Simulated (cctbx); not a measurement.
**What is wrong with this refinement?**

Cell a = 5.9890 Å, b = 5.9890 Å, c = 5.1460 Å, α = 90.00°, β = 90.00°, γ = 120.00°; space group P-6m2 (no. 187). The compound is CeSn4Ru.

The data are simulated with cctbx, not measured: Cu Kα, λ = 1.54184 Å, to d = 0.8 Å, 70 % of the full sphere, strongest reflection 5000 counts, noise from counting, a 2 % proportional error and a noise floor of 8 counts (s.d.); no absorption.

An anisotropic refinement with weights 1/σ² prints:

```text
Rint 0.048, 159 unique reflections to 0.81 A
cycle     R1     wR2    GooF  max shift (A)
   1  0.0390  0.0710   2.171   0.04202
   3  0.0375  0.0658   2.011   0.00012
final R1 0.0375 wR2 0.0658 GooF 2.011  parameters 10  data/parameter 15.9
atom        x        y        z      Ueq    occ   su(xyz)  su(Uiso or U11)
Ce1    0.00000  0.00000  0.00000   0.0191  1.000  0.00000  0.0007
Sn1    0.50011  0.49989  0.50000   0.0206  1.000  0.00067  0.0006
Sn2    0.33333  0.66667  0.00000   0.0141  1.000  0.00000  0.0020
Ru1    0.66667  0.33333  0.00000   0.0217  1.000  0.00000  0.0029
Flack x: 0.95(6)
Hooft y: 0.952(51)  Bijvoet pairs: 69
difference map: max 1.87 min -1.23 rms 0.25
Q1    0.3333  0.6667  0.0000    1    1.87  0.00 A from Sn2
Q2    0.3333  0.6667  0.4034    2    1.25  1.80 A from Sn1
Q3    0.1327  0.2653  0.0000    3    1.10  1.38 A from Ce1
Q4    0.0047  0.1616  0.5000    6    0.92  2.04 A from Sn1
Q5    0.2665  0.1333  0.0000    3    0.80  1.38 A from Ce1
Q6    0.6667  0.3333  0.5000    1    0.78  1.73 A from Sn1
```

**Question.** Can this result stand? If not, what is the likely fault?

Mend it. The fault: the structure inverted. Against the right model at the same level, R1 goes from 0.0165 to 0.0375 and GooF from 0.95 to 2.01. Only the Bijvoet differences see the inversion, so R1 moves little while x goes to 1 − x. Flack x = 0.95 with s.u. 0.06: x is within 3 s.u. of 1: the model is inverted.

The compound is CeSn4Ru. The right model at the same level gives:

```text
Rint 0.048, 159 unique reflections to 0.81 A
cycle     R1     wR2    GooF  max shift (A)
   1  0.0168  0.0315   0.964   0.00110
   2  0.0165  0.0311   0.949   0.00000
final R1 0.0165 wR2 0.0311 GooF 0.949  parameters 10  data/parameter 15.9
atom        x        y        z      Ueq    occ   su(xyz)  su(Uiso or U11)
Ce1    0.00000  0.00000  0.00000   0.0193  1.000  0.00000  0.0004
Sn1    0.49581  0.50419  0.50000   0.0195  1.000  0.00026  0.0003
Sn2    0.66667  0.33333  0.00000   0.0181  1.000  0.00000  0.0010
Ru1    0.33333  0.66667  0.00000   0.0163  1.000  0.00000  0.0012
Flack x: -0.06(4)
Hooft y: -0.011(44)  Bijvoet pairs: 69
difference map: max 1.09 min -0.84 rms 0.21
Q1    0.0000  0.0000  0.5000    1    1.14  2.57 A from Ce1
Q2    0.3333  0.6667  0.4018    2    0.83  1.76 A from Sn1
Q3    0.6667  0.3333  0.3975    2    0.76  1.85 A from Sn1
Q4    0.0074  0.1685  0.5000    6    0.63  2.01 A from Sn1
Q5    0.4801  0.1500  0.3552   12    0.63  1.25 A from Sn1
Q6    0.0330  0.5165  0.1528    6    0.58  1.74 A from Ru1
```

Isotropic U is held between 0.0001 and 1 Å² by the program, and listed peak heights are interpolated, so they can pass the grid's maximum.

The model is made up (kin elements in a known structure type, no relaxation), so it says nothing on whether the phase exists.

Wall times of the underlying runs (cctbx, CeSn4Ru), all on 1 thread of Arm Neoverse V1, shared host:

| run | wall time |
| --- | --- |
| refinement | 0.97 s |
| refinement (altered settings) | 1.3 s |

[Middle refinement cycles are left out of these outputs.]

[Logs are printed without paths, hosts, clocks, repeated set-up lines and the standing remarks that a program may print on its own settings, such as how far it seeks lower states.]
